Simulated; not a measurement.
# Honeycomb AsSb monolayer in a perpendicular field, part 2 of 2

What dipole does a perpendicular field induce in the honeycomb AsSb monolayer, and does the gap follow? A positive field points along +c.

Plane-wave DFT, PBE-D3(BJ), built-in PAW (set soft_1); PAW set soft_1.

So far. Step 2 (Relaxation): The lattice constant a goes from 3.860 to 3.823 Å.

## (3) Atoms held, field 0

A sawtooth potential applies the field, turning back in the middle of the vacuum. With the dipole correction the typed value is the field outside the slab. The induced dipole is small, so the SCF threshold is tight.

The cell differs from the one that the last finished run ended in (c 34.020 → 19.520 Å).

Input file input.yaml:

```yaml
crystal:
  lattice:
    - [3.8228252941, 0.0, 0.0]
    - [-1.911412647, 3.3106638189, 0.0]
    - [0.0, 0.0, 19.519910862]
  atoms:
    - { symbol: Sb, position: [0.6666666667, 0.3333333333, 0.4610676792] }
    - { symbol: As, position: [0.3333333333, 0.6666666667, 0.5389323208] }
kpoints:
  mp_grid: { grid: [12, 12, 1] }
  band_path:
    path: [[0, 0, 0], [0.5, 0, 0], [0.33333333, 0.33333333, 0], [0, 0, 0]]
    npoints: 16
hamiltonian:
  xc: pbe
  dispersion: d3bj
  pseudopotentials: { kind: paw, paw: { folder: soft_1 } }
scf:
  occupations: { method: fermi_dirac, width: 0.02585 }
  convergence: { dr2_threshold: 1.0e-10 }
efield:
  axis: 3
  dipole_correction: true
  ramp_position: 0.97
  ramp_width: 0.06
  amplitude: 0
output:
  dos: { projected: true, e_range: [-6, 5] }
  write_potential: true
  write_density: true
  volumetric_format: npy
  elf: true
```

The run is started by

```console
$ dft run input.yaml --threads 2 --pin off --max-ram 3072MiB --backend cpu --events-out ev --progress --plain --runs-dir out
```

Numbers of over 12 decimals in the logs are rounded to 6 here.

The program printed:

```text
[...]
Crystal: 2 atoms, lattice volume = 247.046 Å³
Basis set: ecut = 420 eV, 4829 PW (Γ)
Bands: 19, of which v1, the nominal top of the filled ones, is band 15 counted from 1 (14 counted from 0)
Symmetry: 6 space group operations
[...]
k-points: 19 of 144 (time reversal used)
[...]
SCF iter   1: F=—  HF=-11341.180266 eV  |F-HF|=—  |Δ(HF+E_count)|=         —  Δρ=1.21e-2  dr2=7.01e-1  ethr=2.29e-3  p=-0.000 e·Å  D=-9.20e-8 V/Å  ΔV_dip=0.00 eV  dr2_dipole=6.05e-2  V_vac-E_F(+/−)=5.06/5.06 eV  ⟨swp⟩=1.0  Hψ=2677  notcnv=0
efield: sawtooth ramp at fractional position 0.9700 (set: `efield.ramp_position`, or a place that a band, a saddle search or an elastic batch's reference lends), width 0.0600; the density the first Hamiltonian is built on has a dipole p = -0.000 e·Å; the dipole correction subtracts the counter field D = -9.20e-8 V/Å, which shifts the + side's vacuum level by +0.00 eV against the − side's; the planar-averaged density in the ramp window peaks in size at 1.8e-7 e/Å³
[...]
SCF iter   2: F=—  HF=-11341.608998 eV  |F-HF|=—  |Δ(HF+E_count)|=   4.29e-1  Δρ=1.33e-2  dr2=4.02e0  ethr=2.29e-3  p=-0.203 e·Å  D=-1.49e-1 V/Å  ΔV_dip=2.91 eV  dr2_dipole=8.77e-1  V_vac-E_F(+/−)=5.83/2.92 eV  ⟨swp⟩=4.2  Hψ=1110  notcnv=0  recentre
[...]
SCF iter  10: F=-11341.075238 eV  HF=-11341.075238 eV  |F-HF|=3.82e-11  |Δ(HF+E_count)|=   1.08e-9  Δρ=2.48e-7  dr2=9.31e-11  ethr=1.00e-12  p=-0.024 e·Å  D=-1.79e-2 V/Å  ΔV_dip=0.35 eV  dr2_dipole=3.32e-12  V_vac-E_F(+/−)=4.52/4.18 eV  ⟨swp⟩=2.7  Hψ=1262  notcnv=0
SCF 1 converged in 10 iterations: F = -11341.075238 eV  dr2 = 9.31e-11
[...]
NSCF: frozen V_eff on 49 k-points
efield: sawtooth ramp at fractional position 0.9700 (kept from the solve that this one continues, or follows in the run), width 0.0600; the density the first Hamiltonian is built on has a dipole p = -0.024 e·Å; the dipole correction subtracts the counter field D = -1.79e-2 V/Å, which shifts the + side's vacuum level by +0.35 eV against the − side's; the planar-averaged density in the ramp window peaks in size at 2.1e-7 e/Å³
WARN: The output density's exchange-correlation potential varies sharply where the density is thin. Do not read a vacuum level from v_tot or v_xc, or from such a field of the output density. On a cell that repeats whose density bears no net charge and no dipole along the vacuum's axis use v_es (v_loc + v_h of the components); under efield.dipole_correction with no amplitude use v_es + v_field, which holds any externa [...]
SCF converged after 10 iterations
Free energy (F): -11341.075238 eV
[...]
Internal energy: -11341.075238 eV  (E = F + TS)
E sigma→0 (E₀):  -11341.075238 eV
Fermi energy:    -1.317647 eV
Dipole field:    D = -0.017856 V/Å  (p = -0.024378 e·Å, saw-weighted, corrected)
Work function:   Φ+ = 4.5248 eV   Φ− = 4.1763 eV
Levels:          The Fermi level and band energies are counted from a zero that moves with the ramp; work functions are not
[...]
--- Band table (eV; the first three rows and the last of 19) ---
  k-point 0: bands = [... 11 lower, -8.8442, -2.7197, -2.0043, -2.0043, -0.1820, 1.3228, 1.3228, 2.4179]
  k-point 1: bands = [... 11 lower, -8.8286, -2.7973, -2.6740, -2.1855, 0.3695, 1.1528, 1.4929, 2.5373]
  k-point 2: bands = [... 11 lower, -8.8189, -3.9931, -2.5944, -2.5865, 0.0840, 1.6510, 1.8195, 2.8591]
  k-point 18: bands = [... 11 lower, -10.5092, -5.9914, -4.1437, -3.7764, -0.4024, 1.6570, 2.3710, 5.2971]
```

Elapsed: 9.7 s, on 2 threads of Arm Neoverse V1, shared host; peak memory 0.46 GiB; 19 s of CPU time.

The column dr2 measures how far the density is from self-consistency, as an energy; F and HF (Harris–Foulkes) agree once it is small.

This step gave:

```yaml
gap_on_the_k_mesh: 1.402 eV
dipole_along_the_normal: -0.02438 e·Å
gap_along_the_path: 1.397 eV
smallest_direct_gap_along_the_path: 1.822 eV
step_between_the_vacuum_levels: 0.3485 eV
ionisation_energy_upper_face: 5.211 eV
electron_affinity_upper_face: 3.815 eV
ionisation_energy_lower_face: 4.863 eV
gap_the_smaller_of_path_and_mesh: 1.397 eV
```

Running mean over a fixed 2.7 Å (it still follows the layers) of the planar mean; the ramp of the sawtooth is left out. Electron's electrostatic potential energy less the Fermi level against z:

| z (Å) | electron's electrostatic potential energy less the Fermi level (eV) |
| --- | --- |
| 2.89 | 4.18 |
| 3.33 | 4.18 |
| 3.61 | 4.18 |
| 4.05 | 4.18 |
| 4.34 | 4.17 |
| 4.77 | 4.17 |
| 5.06 | 4.17 |
| 5.49 | 4.15 |
| 5.93 | 4.09 |
| 6.22 | 4.00 |
| 6.65 | 3.62 |
| 6.94 | 3.00 |
| 7.37 | 1.31 |
| 7.66 | -0.0860 |
| 8.10 | -2.15 |
| 8.53 | -3.88 |
| 8.82 | -4.72 |
| 9.25 | -5.44 |
| 9.54 | -5.61 |
| 9.98 | -5.01 |
| 10.27 | -3.92 |
| 10.70 | -1.90 |
| 10.99 | -0.605 |
| 11.42 | 1.06 |
| 11.86 | 2.21 |
| 12.15 | 2.83 |
| 12.58 | 3.78 |
| 12.87 | 4.20 |
| 13.30 | 4.42 |
| 13.59 | 4.48 |
| 14.03 | 4.51 |
| 14.46 | 4.52 |
| 14.75 | 4.52 |
| 15.18 | 4.52 |
| 15.47 | 4.52 |
| 15.91 | 4.52 |
| 16.19 | 4.52 |
| 16.63 | 4.52 |

The density of states has structure finer than the step of the table below, so its rows give means over 0.2 eV, whole bins alone (the curve runs from -6 to 2.71 eV). Peaks (eV: height): -4.07: 13.6, -3.08: 3.31, -2.22: 4.35, -1.26: 8.19, 1.44: 3.27, 2.38: 3.58.

The density of states by energy, zero at the Fermi level of the run, which the smearing sets inside the gap; means over each step:

energy (eV), density of states (states/eV a cell) and a bar:
```
     -4.8        0.0 
     -4.6        0.3 ##
     -4.4        0.6 ####
     -4.2        0.9 ######
     -4.0        4.8 ##############################
     -3.8        1.2 ########
     -3.6        0.5 ###
     -3.4        1.1 #######
     -3.2        1.6 ##########
     -3.0        1.8 ###########
     -2.8        1.2 #######
     -2.6        1.3 ########
     -2.4        1.5 #########
     -2.2        2.8 ##################
     -2.0        2.0 ############
     -1.8        1.7 ###########
     -1.6        1.6 ##########
     -1.4        2.4 ###############
     -1.2        2.9 ##################
     -1.0        0.3 ##
     -0.8        0.3 ##
     -0.6        0.0 
     -0.4        0.0 
     -0.2        0.0 
      0.0        0.0 
      0.2        0.0 
      0.4        0.0 
      0.6        0.0 
      0.8        0.5 ###
      1.0        1.6 ##########
      1.2        2.1 #############
      1.4        3.0 ##################
      1.6        2.2 #############
      1.8        0.6 ####
      2.0        0.1 #
      2.2        0.8 #####
      2.4        2.8 #################
      2.6        2.9 ##################
```

Projected DOS per atom over height of the atomic layer and energy from the Fermi level. Layers: Sb As from below.

Ten even steps from '_' (0.00 states/eV) to '@' (1.60 states/eV), each cell a mean:
```
@@##
....
----
##%%
----
____
____
____
____
..::
##%%
++++
****
--==
==++
::--
====
++++
____
____
____
____
```
Columns: height of the atomic layer (Å) from 9 to 10.5; rows upwards: energy from the Fermi level (eV) from -5.96 to 2.68.

The electronic bands at the labelled points (eV, zero at the Fermi level of the run, which the smearing sets inside the gap):

| point | band 12 | band 13 | band 14 | band 15 | band 16 | band 17 | band 18 | band 19 |
| --- | --- | --- | --- | --- | --- | --- | --- | --- |
| Γ | -7.53 | -1.40 | -0.69 | -0.69 | 1.14 | 2.64 | 2.64 | 3.74 |
| halfway | -7.62 | -3.63 | -1.72 | -1.26 | 0.86 | 3.16 | 3.35 | 4.50 |
| M | -8.93 | -3.97 | -2.39 | -2.27 | 1.05 | 2.10 | 3.36 | 4.90 |
| halfway | -8.99 | -4.18 | -3.03 | -2.26 | 1.47 | 2.67 | 3.02 | 5.41 |
| K | -9.19 | -4.67 | -2.83 | -2.46 | 0.92 | 2.97 | 3.69 | 6.61 |
| halfway | -7.74 | -3.65 | -2.73 | -1.24 | 1.73 | 2.47 | 3.52 | 4.82 |
| Γ | -7.53 | -1.40 | -0.69 | -0.69 | 1.14 | 2.64 | 2.64 | 3.74 |

The electronic bands as a text plot (rows in eV, shown from -8.7 to 3.7 only):

```
    3.5 |+       +++++++++++++++     ++++++++   ++++++++++      +
    3.0 |  +++++++++++          +++++++++++++             +++++
    2.4 |++++++       ++++++     +++         ++++++++++++++++++++
    1.9 |   +++             +++++               +++++++++++++
    1.4 | ++   ++              +++++++       +++             +++
    0.9 |+       ++++++++++++++       +++++++                   +
    0.4 |
   -0.1 |
   -0.7 |****                                                ****
   -1.2 |************                              **************
   -1.7 |   *    ********                      ****      *  *
   -2.2 |    **      **************************       *** **
   -2.7 |      **              ****   ******        **   *
   -3.3 |        **                ***      **** ***  ***
   -3.8 |          ***      ******              ******
   -4.3 |             ******      *****     ****
   -4.8 |                              *****
   -5.3 |
   -5.8 |
   -6.4 |
   -6.9 |
   -7.4 |***********                                  ***********
   -7.9 |           ****                         *****
   -8.4 |               **                     **
         Γ                   M           K                      Γ
```

Valence density in the ca plane at fractional y = 0.333, with atoms of Sb within 0.2 Å of it. It is the smooth field of the valence electrons, not physical close to the nuclei.

Ten steps, logarithmic in the rise over the least value, from '0' (0 e/Å³) to '9' (13 e/Å³), each cell a mean:
```
00000000000000000123332211000000000000000000
00000000000000001246764211000000000000000000
00000000000000001358985210000000000000000000
00000000000000001359985210000000000000000000
00000000000000001247764211000000000000000000
00000000000000000123432211000000000000000000
00000000000000000011222221100000000000000000
00000000000000000001112222110000000000000000
00000000000000000001112222110000000000000000
00000000000000000011222221100000000000000000
```
Columns run along c (16.0 Å, from fractional 0.09 to 0.91 of the cell), rows up along a (3.8 Å). Atoms in or near the plane, at fractional coordinates: Sb at (0.46, 0.67).

ELF in the ca plane at fractional y = 0.333, with atoms of Sb within 0.2 Å of it. It is the smooth field of the valence electrons, not physical close to the nuclei.

Values, 6 rows by 16 columns, each cell a mean:
```
0.00 0.00 0.00 0.01 0.11 0.58 0.66 0.36 0.46 0.28 0.08 0.01 0.00 0.00 0.00 0.00
0.00 0.00 0.00 0.01 0.27 0.79 0.55 0.10 0.29 0.10 0.01 0.00 0.00 0.00 0.00 0.00
0.00 0.00 0.00 0.01 0.24 0.77 0.59 0.15 0.33 0.13 0.02 0.00 0.00 0.00 0.00 0.00
0.00 0.00 0.00 0.00 0.06 0.43 0.62 0.43 0.52 0.40 0.16 0.02 0.00 0.00 0.00 0.00
0.00 0.00 0.00 0.00 0.01 0.05 0.16 0.31 0.53 0.63 0.41 0.06 0.00 0.00 0.00 0.00
0.00 0.00 0.00 0.00 0.01 0.10 0.29 0.37 0.55 0.60 0.35 0.05 0.00 0.00 0.00 0.00
```
Columns run along c (16.0 Å, from fractional 0.09 to 0.91 of the cell), rows up along a (3.8 Å). Atoms in or near the plane, at fractional coordinates: Sb at (0.46, 0.67).

Electrostatic potential energy in the ca plane at fractional y = 0.333, with atoms of Sb within 0.2 Å of it. With pseudopotentials it is smooth inside the atoms' cores, unlike the true potential.

Ten even steps from '0' (-35 eV) to '9' (3 eV), each cell a mean:
```
99999999999999999875457889999999999999999999
99999999999999999730003799999999999999999999
99999999999999999600000689999999999999999999
99999999999999999600000689999999999999999999
99999999999999999720002789999999999999999999
99999999999999999874346889999999999999999999
99999999999999999988888888999999999999999999
99999999999999999999998878899999999999999999
99999999999999999999998878899999999999999999
99999999999999999998888888999999999999999999
```
Columns run along c (16.0 Å, from fractional 0.09 to 0.91 of the cell; values clipped at the 3rd and 97th percentile), rows up along a (3.8 Å). Atoms in or near the plane, at fractional coordinates: Sb at (0.46, 0.67).

The gap is 1.40 eV, with the valence edge 5.21 eV and the conduction edge 3.81 eV under the upper vacuum level. Spin-orbit coupling, left out in this run, matters for the bands of elements this heavy.

## (4) Atoms held, field 0.1 V/Å

input.yaml: that of step 3 with these lines changed.

```diff
@@ -23,7 +23,6 @@
   dipole_correction: true
-  ramp_position: 0.97
-  ramp_width: 0.06
-  amplitude: 0
+  ramp_position: 0.9431
+  ramp_width: 0.1035
+  amplitude: 0.1
 output:
-  dos: { projected: true, e_range: [-6, 5] }
   write_potential: true
@@ -31,2 +30 @@
   volumetric_format: npy
-  elf: true
```

The program printed:

```text
[...]
Crystal: 2 atoms, lattice volume = 247.046 Å³
Basis set: ecut = 420 eV, 4829 PW (Γ)
Bands: 19, of which v1, the nominal top of the filled ones, is band 15 counted from 1 (14 counted from 0)
Symmetry: 6 space group operations
[...]
k-points: 19 of 144 (time reversal used)
[...]
--- Band table (eV; the first three rows and the last of 19) ---
  k-point 0: bands = [... 11 lower, -8.8458, -2.7214, -2.0043, -2.0043, -0.1837, 1.3218, 1.3218, 2.1787]
  k-point 1: bands = [... 11 lower, -8.8302, -2.7998, -2.6730, -2.1856, 0.3658, 1.1514, 1.4919, 2.2969]
  k-point 2: bands = [... 11 lower, -8.8204, -3.9932, -2.5945, -2.5878, 0.0829, 1.6339, 1.8184, 2.6361]
  k-point 18: bands = [... 11 lower, -10.5105, -5.9917, -4.1400, -3.7816, -0.4040, 1.6534, 2.3678, 5.2711]
[key lines of the parts left out:]
SCF converged after 11 iterations
Free energy (F): -11341.074297 eV
Fermi energy:    -1.317555 eV
Dipole field:    D = 0.004078 V/Å  (p = 0.005568 e·Å, saw-weighted, corrected)
```

The job ended after 9.5 s (2 threads; peak memory 0.42 GiB; 19 s of CPU time).

The dipole is 0.00557 e·Å, 0.0299 e·Å from its value without field, and the gap 1.397 eV.

## (5) Atoms held, field -0.1 V/Å

input.yaml: that of step 4 with these lines changed.

```diff
@@ -25,3 +25,3 @@
   ramp_width: 0.1035
-  amplitude: 0.1
+  amplitude: -0.1
 output:
```

The program printed:

```text
[...]
Crystal: 2 atoms, lattice volume = 247.046 Å³
Basis set: ecut = 420 eV, 4829 PW (Γ)
Bands: 19, of which v1, the nominal top of the filled ones, is band 15 counted from 1 (14 counted from 0)
Symmetry: 6 space group operations
[...]
k-points: 19 of 144 (time reversal used)
[...]
--- Band table (eV; the first three rows and the last of 19) ---
  k-point 0: bands = [... 11 lower, -8.8406, -2.7164, -2.0023, -2.0023, -0.1790, 1.3258, 1.3258, 2.5054]
  k-point 1: bands = [... 11 lower, -8.8249, -2.7935, -2.6727, -2.1835, 0.3741, 1.1552, 1.4959, 2.6242]
  k-point 2: bands = [... 11 lower, -8.8153, -3.9909, -2.5923, -2.5834, 0.0867, 1.6623, 1.8227, 2.9028]
  k-point 18: bands = [... 11 lower, -10.5058, -5.9890, -4.1453, -3.7691, -0.3988, 1.6624, 2.3758, 5.3123]
[key lines of the parts left out:]
SCF converged after 11 iterations
Free energy (F): -11341.079171 eV
Fermi energy:    -1.315848 eV
Dipole field:    D = -0.039762 V/Å  (p = -0.054285 e·Å, saw-weighted, corrected)
```

Run time: 9.8 s. Hardware: 2 threads; peak memory 0.42 GiB.

The dipole is -0.0543 e·Å, -0.0299 e·Å from its value without field, and the gap 1.396 eV.

## (6) Response, atoms held

This step: plane-wave DFT, PBE-D3(BJ), built-in PAW (set soft_1); response to a field along the normal, atoms held; PAW set soft_1.

The dipoles give the slope, and the difference of two potentials shows where the field is screened.

This step gave:

* equivalent conductor thickness p/(ε₀AE): 4.279 Å
* distance between the outer atoms: 1.520 Å

The dipole of the cell by applied field:

| applied field (V/Å) | dipole of the cell (e·Å) |
| --- | --- |
| -0.1000 | -0.0543 |
| 0.0000 | -0.0244 |
| 0.1000 | 0.00557 |

Local field over the applied field, running mean. From the potentials at -0.1 and 0.1 V/Å; running mean over 2.5 Å. Local field over applied field against z:

| z (Å) | local field over applied field |
| --- | --- |
| 4.05 | 0.998 |
| 4.48 | 0.995 |
| 4.77 | 0.991 |
| 5.21 | 0.979 |
| 5.64 | 0.956 |
| 6.07 | 0.909 |
| 6.36 | 0.858 |
| 6.80 | 0.748 |
| 7.23 | 0.608 |
| 7.66 | 0.459 |
| 7.95 | 0.359 |
| 8.39 | 0.216 |
| 8.82 | 0.103 |
| 9.11 | 0.0546 |
| 9.54 | 0.0227 |
| 9.98 | 0.0297 |
| 10.41 | 0.0832 |
| 10.70 | 0.150 |
| 11.13 | 0.284 |
| 11.57 | 0.438 |
| 11.86 | 0.543 |
| 12.29 | 0.693 |
| 12.72 | 0.821 |
| 13.16 | 0.908 |
| 13.45 | 0.943 |
| 13.88 | 0.974 |
| 14.31 | 0.989 |
| 14.75 | 0.995 |
| 15.04 | 0.997 |
| 15.47 | 0.999 |

Electrons, planar mean, per unit field. Induced electron density against z:

z (Å), induced electron density (e/Å³ per V/Å) and a bar from the least value:
```
     4.05    0.00001 ###############
     4.34    0.00002 ###############
     4.63    0.00003 ###############
     4.92    0.00006 ################
     5.35    0.00013 ################
     5.64    0.00022 ################
     5.93    0.00037 #################
     6.22    0.00060 ##################
     6.51    0.00096 ####################
     6.80    0.00148 ######################
     7.08    0.00216 #########################
     7.37    0.00286 #############################
     7.81    0.00318 ##############################
     8.10    0.00231 ##########################
     8.39    0.00103 ####################
     8.68    0.00083 ###################
     8.96    0.00103 ####################
     9.25    0.00068 ##################
     9.54    0.00030 #################
     9.98   -0.00048 #############
    10.27   -0.00066 ############
    10.56   -0.00101 ###########
    10.84   -0.00127 #########
    11.13   -0.00217 #####
    11.42   -0.00323 
    11.71   -0.00332 
    12.15   -0.00231 #####
    12.43   -0.00156 ########
    12.72   -0.00099 ###########
    13.01   -0.00061 ############
    13.30   -0.00037 ##############
    13.59   -0.00022 ##############
    13.88   -0.00013 ###############
    14.17   -0.00007 ###############
    14.60   -0.00003 ###############
    14.89   -0.00002 ###############
    15.18   -0.00001 ###############
    15.47    0.00000 ###############
```

The smaller of the gaps on the path and on the k-mesh, counted as 0 under 0.03 eV. The gap stays at 1.40 eV for applied field from -0.1 to 0.1 V/Å.

By hand: between -0.1 and 0.1 V/Å the dipole changes by 0.05985 e·Å, a slope of 0.2993 e·Å²/V. A perfect conductor of thickness t has p = ε₀AEt, so t = 180.95 × 0.2993 / 12.656 = 4.28 Å (e/ε₀ = 180.95 V·Å, A in Å²).

The induced dipole is that of a conductor 4.28 Å thick.

## (7) What came out

```json
{
 "gap without field": "1.40 eV",
 "ionisation energy, upper face": "5.21 eV",
 "electron affinity, upper face": "3.81 eV",
 "step between the vacuum levels": "0.349 eV",
 "equivalent conductor thickness, atoms held": "4.28 Å"
}
```

**Reading.** The induced dipole equals that of a perfect conductor 4.28 Å thick, while the outer atoms lie 1.52 Å apart; an out-of-plane ε follows only once a thickness t is chosen, by 1 − 1/ε = 4.28 Å / t. The two faces differ: the vacuum level above lies 0.35 eV higher than the one below. The gap stays within 0.01 eV of 1.40 eV over the fields run, up to 0.1 V/Å in size. Semilocal functionals give gaps that are too small, and excitons are not included. Spin-orbit coupling is left out, which matters for the bands of elements this heavy.

[Logs are printed without paths, hosts, clocks, repeated set-up lines and the standing remarks that a program may print on its own settings, such as how far it seeks lower states.]

[Hosts, paths, dates, database ids (printed as entryN), source tags and the programs' standing remarks are cut or masked in the printed files.]

[Maps of the electrostatic potential energy from the program leave out the sawtooth potential of an applied field or a dipole correction, so their vacuum need not be flat; planar profiles and work functions include it.]

[The density of states shown here was stored with 400 of the rows of the run's finer table, so its peaks can read low, often by over a quarter, or be missed, and its means over a window can be off by a tenth or more.]
